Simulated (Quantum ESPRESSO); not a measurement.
# 1T-VS2, 1 layer: cutoff convergence, part 2 of 5

Wanted: the cheapest sound input for 1T-VS2, 1 layer, from a series that sets result against time.

Quantum ESPRESSO 7.5; plane-wave DFT, PBE, GBRV ultrasoft pseudopotentials.

So far. Step 2 (Ground state: ecutwfc 60 Ry, ecutrho 300 Ry): Inside the slab this potential holds the local part of the pseudopotentials, which can be repulsive at the nuclei; only its value in the vacuum has a meaning of its own.

**3. SCF with pw.x: ecutwfc 50 Ry, ecutrho 250 Ry**

Contents of c1.in:

```
&control
  prefix = 'c1'
  outdir = './out'
  pseudo_dir = './pseudo'
  calculation = 'scf'
  tprnfor = .true.
/
&system
  ibrav = 0
  nat = 3
  ntyp = 2
  ecutwfc = 50
  ecutrho = 250
  occupations = 'smearing'
  smearing = 'fd'
  degauss = 0.004
  assume_isolated = 'esm'
  esm_bc = 'bc1'
  nspin = 2
  starting_magnetization(2) = 0.17
/
&electrons
  conv_thr = 1e-07
  mixing_beta = 0.4
  electron_maxstep = 120
  mixing_mode = 'local-TF'
/
ATOMIC_SPECIES
  S   32.0600  s_pbe_v1.4.uspp.F.UPF
  V   50.9415  v_pbe_v1.4.uspp.F.UPF
CELL_PARAMETERS angstrom
  3.17000000000000 0.00000000000000 0.00000000000000
  -1.58500000000000 2.74530052999667 0.00000000000000
  0.00000000000000 0.00000000000000 20.24849236826357
ATOMIC_POSITIONS crystal
  S   0.666666666667 0.333333333333 -0.080215660237
  V   0.000000000000 0.000000000000 0.000000000000
  S   0.333333333333 0.666666666667 0.080215660237
K_POINTS automatic
  12 12 1 0 0 0
```

Run with:

```
> OMP_NUM_THREADS=1 mpirun -n 4 pw.x -nk 4 -in c1.in > c1.out
```

The log of the run:

```text
[banner, memory and clock lines left out]
Program PWSCF v.7.5 starts
[...]
Message from routine setup:
[...]
number of electrons       =        25.00
     number of Kohn-Sham states=           17
     kinetic-energy cutoff     =      50.0000  Ry
     charge density cutoff     =     250.0000  Ry
[...]
number of k points=    19  Fermi-Dirac smearing, width (Ry)=  0.0040
[...]
Dense  grid:    79189 G-vectors     FFT dimensions: (  32,  32, 200)
[...]
negative rho (up, down):  1.095E-03 7.682E-04
     Starting wfcs are   18 randomized atomic wfcs
[...]
negative rho (up, down):  7.758E-04 8.609E-04
[...]
estimated scf accuracy    <       0.11249446 Ry
     total magnetization       =     0.93 Bohr mag/cell
     absolute magnetization    =     1.50 Bohr mag/cell
[...]
negative rho (up, down):  5.744E-04 9.134E-04
[...]
estimated scf accuracy    <       0.05259611 Ry
     total magnetization       =     0.89 Bohr mag/cell
     absolute magnetization    =     1.44 Bohr mag/cell
[...]
negative rho (up, down):  3.358E-04 1.179E-03
[...]
estimated scf accuracy    <       0.03851913 Ry
     total magnetization       =     0.83 Bohr mag/cell
     absolute magnetization    =     1.35 Bohr mag/cell
[...]
negative rho (up, down):  5.311E-04 9.873E-04
[...]
estimated scf accuracy    <       0.00812940 Ry
     total magnetization       =     0.62 Bohr mag/cell
     absolute magnetization    =     1.00 Bohr mag/cell
[...]
negative rho (up, down):  5.431E-04 9.726E-04
[...]
estimated scf accuracy    <       0.00255292 Ry
     total magnetization       =     0.62 Bohr mag/cell
     absolute magnetization    =     0.92 Bohr mag/cell
[...]
negative rho (up, down):  5.217E-04 1.000E-03
[...]
estimated scf accuracy    <       0.00211758 Ry
     total magnetization       =     0.62 Bohr mag/cell
     absolute magnetization    =     0.92 Bohr mag/cell
[...]
negative rho (up, down):  5.671E-04 9.657E-04
[...]
estimated scf accuracy    <       0.00239149 Ry
     total magnetization       =     0.58 Bohr mag/cell
     absolute magnetization    =     0.85 Bohr mag/cell
[...]
negative rho (up, down):  5.671E-04 9.659E-04
[...]
estimated scf accuracy    <       0.00120663 Ry
     total magnetization       =     0.55 Bohr mag/cell
     absolute magnetization    =     0.79 Bohr mag/cell
[...]
negative rho (up, down):  5.612E-04 9.751E-04
[...]
estimated scf accuracy    <       0.00119935 Ry
     total magnetization       =     0.55 Bohr mag/cell
     absolute magnetization    =     0.79 Bohr mag/cell
[...]
negative rho (up, down):  5.728E-04 9.858E-04
[...]
estimated scf accuracy    <       0.00118929 Ry
     total magnetization       =     0.56 Bohr mag/cell
     absolute magnetization    =     0.80 Bohr mag/cell
[...]
negative rho (up, down):  5.857E-04 1.059E-03
[...]
estimated scf accuracy    <       0.00120243 Ry
     total magnetization       =     0.54 Bohr mag/cell
     absolute magnetization    =     0.77 Bohr mag/cell
[...]
negative rho (up, down):  6.353E-04 1.029E-03
[...]
estimated scf accuracy    <       0.00819535 Ry
     total magnetization       =     0.44 Bohr mag/cell
     absolute magnetization    =     0.60 Bohr mag/cell
[...]
negative rho (up, down):  1.633E-03 1.550E-03
[...]
estimated scf accuracy    <       0.00753196 Ry
     total magnetization       =     0.37 Bohr mag/cell
     absolute magnetization    =     0.50 Bohr mag/cell
[...]
negative rho (up, down):  1.503E-03 1.407E-03
[...]
estimated scf accuracy    <       0.00457308 Ry
     total magnetization       =    -0.24 Bohr mag/cell
     absolute magnetization    =     0.43 Bohr mag/cell
[...]
negative rho (up, down):  1.557E-03 1.593E-03
[...]
estimated scf accuracy    <       0.00419223 Ry
     total magnetization       =    -0.24 Bohr mag/cell
     absolute magnetization    =     0.43 Bohr mag/cell
[...]
negative rho (up, down):  1.508E-03 1.663E-03
[...]
estimated scf accuracy    <       0.00306459 Ry
     total magnetization       =    -0.05 Bohr mag/cell
     absolute magnetization    =     0.16 Bohr mag/cell
[...]
negative rho (up, down):  1.151E-03 1.574E-03
[...]
estimated scf accuracy    <       0.00141095 Ry
     total magnetization       =     0.14 Bohr mag/cell
     absolute magnetization    =     0.15 Bohr mag/cell
[...]
negative rho (up, down):  1.354E-03 1.843E-03
[...]
estimated scf accuracy    <       0.00025933 Ry
     total magnetization       =     0.46 Bohr mag/cell
     absolute magnetization    =     0.62 Bohr mag/cell
[...]
negative rho (up, down):  1.204E-03 1.688E-03
[...]
estimated scf accuracy    <       0.00017900 Ry
     total magnetization       =     0.55 Bohr mag/cell
     absolute magnetization    =     0.76 Bohr mag/cell
[...]
negative rho (up, down):  5.940E-04 1.060E-03
[...]
estimated scf accuracy    <       0.00011429 Ry
     total magnetization       =     0.55 Bohr mag/cell
     absolute magnetization    =     0.76 Bohr mag/cell
[...]
negative rho (up, down):  7.559E-04 1.198E-03
[...]
estimated scf accuracy    <       0.00024631 Ry
     total magnetization       =     0.59 Bohr mag/cell
     absolute magnetization    =     0.85 Bohr mag/cell
[...]
negative rho (up, down):  1.025E-03 1.405E-03
[...]
estimated scf accuracy    <       0.00005227 Ry
     total magnetization       =     0.58 Bohr mag/cell
     absolute magnetization    =     0.83 Bohr mag/cell
[...]
negative rho (up, down):  9.565E-04 1.337E-03
[...]
estimated scf accuracy    <       0.00006570 Ry
     total magnetization       =     0.51 Bohr mag/cell
     absolute magnetization    =     0.73 Bohr mag/cell
[...]
negative rho (up, down):  8.793E-04 1.243E-03
[...]
estimated scf accuracy    <       0.00006037 Ry
     total magnetization       =     0.51 Bohr mag/cell
     absolute magnetization    =     0.73 Bohr mag/cell
[...]
negative rho (up, down):  9.384E-04 1.284E-03
[...]
estimated scf accuracy    <       0.00000910 Ry
     total magnetization       =     0.51 Bohr mag/cell
     absolute magnetization    =     0.73 Bohr mag/cell
[...]
negative rho (up, down):  9.377E-04 1.284E-03
[...]
estimated scf accuracy    <       0.00000194 Ry
     total magnetization       =     0.49 Bohr mag/cell
     absolute magnetization    =     0.71 Bohr mag/cell
[...]
negative rho (up, down):  9.267E-04 1.272E-03
[...]
estimated scf accuracy    <       0.00000283 Ry
     total magnetization       =     0.49 Bohr mag/cell
     absolute magnetization    =     0.71 Bohr mag/cell
[...]
negative rho (up, down):  9.026E-04 1.233E-03
[...]
estimated scf accuracy    <       0.00000934 Ry
     total magnetization       =     0.49 Bohr mag/cell
     absolute magnetization    =     0.71 Bohr mag/cell
[...]
negative rho (up, down):  9.141E-04 1.238E-03
[...]
estimated scf accuracy    <       0.00001486 Ry
     total magnetization       =     0.48 Bohr mag/cell
     absolute magnetization    =     0.69 Bohr mag/cell
[...]
negative rho (up, down):  9.013E-04 1.222E-03
[...]
estimated scf accuracy    <       0.00000708 Ry
     total magnetization       =     0.47 Bohr mag/cell
     absolute magnetization    =     0.68 Bohr mag/cell
[...]
negative rho (up, down):  9.022E-04 1.224E-03
[...]
estimated scf accuracy    <       0.00000383 Ry
     total magnetization       =     0.46 Bohr mag/cell
     absolute magnetization    =     0.67 Bohr mag/cell
[...]
negative rho (up, down):  9.045E-04 1.226E-03
[...]
estimated scf accuracy    <       0.00000225 Ry
     total magnetization       =     0.46 Bohr mag/cell
     absolute magnetization    =     0.67 Bohr mag/cell
[...]
negative rho (up, down):  9.055E-04 1.225E-03
[...]
estimated scf accuracy    <       0.00000179 Ry
     total magnetization       =     0.46 Bohr mag/cell
     absolute magnetization    =     0.67 Bohr mag/cell
[...]
negative rho (up, down):  9.062E-04 1.225E-03
[...]
estimated scf accuracy    <       0.00000082 Ry
     total magnetization       =     0.46 Bohr mag/cell
     absolute magnetization    =     0.67 Bohr mag/cell
[...]
negative rho (up, down):  8.962E-04 1.215E-03
[...]
the Fermi energy is    -5.5138 ev
!    total energy              =    -193.44031411 Ry
     estimated scf accuracy    <       0.00000005 Ry
     smearing contrib. (-TS)   =      -0.00151222 Ry
     internal energy E=F+TS    =    -193.43880189 Ry
[...]
one-electron contribution =     605.96192959 Ry
     hartree contribution      =    -307.00208097 Ry
     xc contribution           =     -36.33390405 Ry
     ewald contribution        =    -456.06474645 Ry
     total magnetization       =     0.46 Bohr mag/cell
     absolute magnetization    =     0.66 Bohr mag/cell
     convergence has been achieved in  35 iterations
     negative rho (up, down):  8.962E-04 1.215E-03
[...]
Total force =     0.103663     Total SCF correction =     0.000189
[...]
```

The job ended after 1.7 min (4 MPI ranks of Arm Neoverse V2, shared host; peak memory 0.74 GiB; 6.9 min of CPU time).

Numbers from this step:

| Property | Result |
| --- | --- |
| free energy | -2631.8896 eV |
| energy at zero smearing | -2631.8793 eV |
| Fermi energy | -5.514 eV |
| absolute magnetization | 0.66 μB |
| site moments | -0.0376, 0.462, -0.0376 μB |
| vacuum line at the lower end of the cell, over the Fermi level | 5.514 eV |
| vacuum line at the upper end of the cell, over the Fermi level | 5.514 eV |

The program's own clock; routines nest. Time by routine:

| routine | wall time (s) | calls |
| --- | --- | --- |
| PWSCF | 103.7 | 1 |
| electrons | 101.8 | 1 |
| c_bands | 64.55 | 36 |
| cegterg | 55.69 | 360 |
| h_psi | 44.51 | 1757 |
| fftw | 41.14 | 40844 |
| vloc_psi | 38.43 | 1757 |
| sum_band | 16.02 | 36 |
| mix_rho | 10.97 | 36 |
| ffts | 6 | 3754 |
| v_of_rho | 5.17 | 36 |
| newd | 4.86 | 36 |
| calbec | 3.95 | 2157 |
| add_vuspsi | 3.01 | 1757 |

Counted from each run's own zero (the Fermi level), the vacuum level differs from the first run's by -7 meV.

**4. Self-consistent run: ecutwfc 40 Ry, ecutrho 200 Ry**

c2.in, as its differences from the input of step 3:

```diff
@@ -1,3 +1,3 @@
 &control
-  prefix = 'c1'
+  prefix = 'c2'
   outdir = './out'
@@ -11,4 +11,4 @@
   ntyp = 2
-  ecutwfc = 50
-  ecutrho = 250
+  ecutwfc = 40
+  ecutrho = 200
   occupations = 'smearing'
```

Run with:

```
> OMP_NUM_THREADS=1 mpirun -n 4 pw.x -nk 4 -in c2.in > c2.out
```

The log of the run:

```text
[banner, memory and clock lines left out]
Program PWSCF v.7.5 starts
[...]
Message from routine setup:
[...]
number of electrons       =        25.00
     number of Kohn-Sham states=           17
     kinetic-energy cutoff     =      40.0000  Ry
     charge density cutoff     =     200.0000  Ry
[...]
number of k points=    19  Fermi-Dirac smearing, width (Ry)=  0.0040
[...]
Dense  grid:    56891 G-vectors     FFT dimensions: (  27,  27, 180)
[...]
negative rho (up, down):  1.212E-03 8.612E-04
     Starting wfcs are   18 randomized atomic wfcs
[...]
negative rho (up, down):  9.938E-04 1.220E-03
[...]
estimated scf accuracy    <       0.11707228 Ry
     total magnetization       =     0.93 Bohr mag/cell
     absolute magnetization    =     1.49 Bohr mag/cell
[...]
negative rho (up, down):  8.512E-04 1.402E-03
[...]
estimated scf accuracy    <       0.05931022 Ry
     total magnetization       =     0.89 Bohr mag/cell
     absolute magnetization    =     1.44 Bohr mag/cell
[...]
negative rho (up, down):  5.278E-04 1.885E-03
[...]
estimated scf accuracy    <       0.04279977 Ry
     total magnetization       =     0.84 Bohr mag/cell
     absolute magnetization    =     1.36 Bohr mag/cell
[...]
negative rho (up, down):  8.111E-04 1.583E-03
[...]
estimated scf accuracy    <       0.00825884 Ry
     total magnetization       =     0.63 Bohr mag/cell
     absolute magnetization    =     1.00 Bohr mag/cell
[...]
negative rho (up, down):  8.450E-04 1.546E-03
[...]
estimated scf accuracy    <       0.00257919 Ry
     total magnetization       =     0.63 Bohr mag/cell
     absolute magnetization    =     0.95 Bohr mag/cell
[...]
negative rho (up, down):  8.595E-04 1.548E-03
[...]
estimated scf accuracy    <       0.00199054 Ry
     total magnetization       =     0.64 Bohr mag/cell
     absolute magnetization    =     0.95 Bohr mag/cell
[...]
negative rho (up, down):  9.291E-04 1.491E-03
[...]
estimated scf accuracy    <       0.00118360 Ry
     total magnetization       =     0.58 Bohr mag/cell
     absolute magnetization    =     0.84 Bohr mag/cell
[...]
negative rho (up, down):  1.061E-03 1.375E-03
[...]
estimated scf accuracy    <       0.00085650 Ry
     total magnetization       =     0.55 Bohr mag/cell
     absolute magnetization    =     0.79 Bohr mag/cell
[...]
negative rho (up, down):  1.966E-03 2.582E-03
[...]
estimated scf accuracy    <       0.00568128 Ry
     total magnetization       =     0.43 Bohr mag/cell
     absolute magnetization    =     0.61 Bohr mag/cell
[...]
negative rho (up, down):  1.697E-03 2.354E-03
[...]
estimated scf accuracy    <       0.00117152 Ry
     total magnetization       =     0.47 Bohr mag/cell
     absolute magnetization    =     0.68 Bohr mag/cell
[...]
negative rho (up, down):  1.656E-03 2.211E-03
[...]
estimated scf accuracy    <       0.00008981 Ry
     total magnetization       =     0.48 Bohr mag/cell
     absolute magnetization    =     0.70 Bohr mag/cell
[...]
negative rho (up, down):  1.506E-03 2.023E-03
[...]
estimated scf accuracy    <       0.00005108 Ry
     total magnetization       =     0.46 Bohr mag/cell
     absolute magnetization    =     0.67 Bohr mag/cell
[...]
negative rho (up, down):  1.244E-03 1.740E-03
[...]
estimated scf accuracy    <       0.00003560 Ry
     total magnetization       =     0.45 Bohr mag/cell
     absolute magnetization    =     0.65 Bohr mag/cell
[...]
negative rho (up, down):  1.028E-03 1.525E-03
[...]
estimated scf accuracy    <       0.00000288 Ry
     total magnetization       =     0.44 Bohr mag/cell
     absolute magnetization    =     0.64 Bohr mag/cell
[...]
negative rho (up, down):  1.034E-03 1.540E-03
[...]
estimated scf accuracy    <       0.00002025 Ry
     total magnetization       =     0.44 Bohr mag/cell
     absolute magnetization    =     0.63 Bohr mag/cell
[...]
negative rho (up, down):  1.032E-03 1.540E-03
[...]
estimated scf accuracy    <       0.00000463 Ry
     total magnetization       =     0.44 Bohr mag/cell
     absolute magnetization    =     0.64 Bohr mag/cell
[...]
negative rho (up, down):  1.029E-03 1.539E-03
[...]
estimated scf accuracy    <       0.00000209 Ry
     total magnetization       =     0.44 Bohr mag/cell
     absolute magnetization    =     0.64 Bohr mag/cell
[...]
negative rho (up, down):  1.030E-03 1.542E-03
[...]
estimated scf accuracy    <       0.00000096 Ry
     total magnetization       =     0.45 Bohr mag/cell
     absolute magnetization    =     0.64 Bohr mag/cell
[...]
negative rho (up, down):  1.033E-03 1.544E-03
[...]
estimated scf accuracy    <       0.00000141 Ry
     total magnetization       =     0.45 Bohr mag/cell
     absolute magnetization    =     0.64 Bohr mag/cell
[...]
negative rho (up, down):  1.027E-03 1.539E-03
[...]
estimated scf accuracy    <       0.00000069 Ry
     total magnetization       =     0.45 Bohr mag/cell
     absolute magnetization    =     0.64 Bohr mag/cell
[...]
negative rho (up, down):  1.034E-03 1.545E-03
[...]
estimated scf accuracy    <       0.00000084 Ry
     total magnetization       =     0.45 Bohr mag/cell
     absolute magnetization    =     0.64 Bohr mag/cell
[...]
negative rho (up, down):  1.028E-03 1.539E-03
[...]
estimated scf accuracy    <       0.00000068 Ry
     total magnetization       =     0.45 Bohr mag/cell
     absolute magnetization    =     0.64 Bohr mag/cell
[...]
negative rho (up, down):  1.031E-03 1.542E-03
[...]
estimated scf accuracy    <       0.00000067 Ry
     total magnetization       =     0.44 Bohr mag/cell
     absolute magnetization    =     0.64 Bohr mag/cell
[...]
negative rho (up, down):  1.031E-03 1.543E-03
[...]
estimated scf accuracy    <       0.00000148 Ry
     total magnetization       =     0.45 Bohr mag/cell
     absolute magnetization    =     0.64 Bohr mag/cell
[...]
negative rho (up, down):  1.031E-03 1.544E-03
[...]
estimated scf accuracy    <       0.00000182 Ry
     total magnetization       =     0.45 Bohr mag/cell
     absolute magnetization    =     0.64 Bohr mag/cell
[...]
negative rho (up, down):  1.031E-03 1.543E-03
[...]
estimated scf accuracy    <       0.00000356 Ry
     total magnetization       =     0.45 Bohr mag/cell
     absolute magnetization    =     0.64 Bohr mag/cell
[...]
negative rho (up, down):  1.031E-03 1.544E-03
[...]
estimated scf accuracy    <       0.00000167 Ry
     total magnetization       =     0.45 Bohr mag/cell
     absolute magnetization    =     0.65 Bohr mag/cell
[...]
negative rho (up, down):  1.031E-03 1.544E-03
[...]
estimated scf accuracy    <       0.00000057 Ry
     total magnetization       =     0.45 Bohr mag/cell
     absolute magnetization    =     0.65 Bohr mag/cell
[...]
negative rho (up, down):  1.031E-03 1.546E-03
[...]
estimated scf accuracy    <       0.00000072 Ry
     total magnetization       =     0.45 Bohr mag/cell
     absolute magnetization    =     0.65 Bohr mag/cell
[...]
negative rho (up, down):  1.030E-03 1.545E-03
[...]
estimated scf accuracy    <       0.00000010 Ry
     total magnetization       =     0.45 Bohr mag/cell
     absolute magnetization    =     0.65 Bohr mag/cell
[...]
negative rho (up, down):  1.029E-03 1.545E-03
[...]
the Fermi energy is    -5.5165 ev
!    total energy              =    -193.44016977 Ry
     estimated scf accuracy    <          7.0E-09 Ry
     smearing contrib. (-TS)   =      -0.00151942 Ry
     internal energy E=F+TS    =    -193.43865035 Ry
[...]
one-electron contribution =     605.96365070 Ry
     hartree contribution      =    -307.00392587 Ry
     xc contribution           =     -36.33362873 Ry
     ewald contribution        =    -456.06474645 Ry
     total magnetization       =     0.45 Bohr mag/cell
     absolute magnetization    =     0.65 Bohr mag/cell
     convergence has been achieved in  31 iterations
     negative rho (up, down):  1.029E-03 1.545E-03
[...]
Total force =     0.103450     Total SCF correction =     0.000122
[...]
```

Run time: 57 s. Hardware: 4 MPI ranks; peak memory 0.58 GiB; 3.8 min of CPU time.

Numbers from this step:

- free energy: -2631.8876 eV
- energy at zero smearing: -2631.8773 eV
- Fermi energy: -5.516 eV
- magnetization: 0.45 μB
- absolute magnetization: 0.65 μB
- site moments: -0.0368, 0.4517, -0.0368 μB
- vacuum line at the lower end of the cell, over the Fermi level: 5.516 eV
- vacuum line at the upper end of the cell, over the Fermi level: 5.517 eV

The program's own clock; routines nest. Time by routine:

| routine | wall time (s) | calls |
| --- | --- | --- |
| PWSCF | 56.69 | 1 |
| electrons | 55.34 | 1 |
| c_bands | 33.99 | 32 |
| cegterg | 29.16 | 320 |
| h_psi | 21.74 | 1560 |
| fftw | 17.89 | 36064 |
| vloc_psi | 17.69 | 1560 |
| sum_band | 8.94 | 32 |
| mix_rho | 6.5 | 32 |
| ffts | 3.13 | 3578 |
| newd | 3.04 | 32 |
| v_of_rho | 2.8 | 32 |
| calbec | 2.62 | 1920 |
| add_vuspsi | 2 | 1560 |

Counted from each run's own zero (the Fermi level), the vacuum level differs from the first run's by -5 meV.

(Continued in part 3 of 5.)

[Logs are printed without paths, hosts, clocks, repeated set-up lines and the standing remarks that a program may print on its own settings, such as how far it seeks lower states.]

[Hosts, paths, dates, database ids (printed as entryN), source tags and the programs' standing remarks are cut or masked in the printed files.]

[Maps of the electrostatic potential energy from the unnamed code leave out the sawtooth potential of an applied field or a dipole correction, so their vacuum need not be flat; planar profiles and work functions include it.]
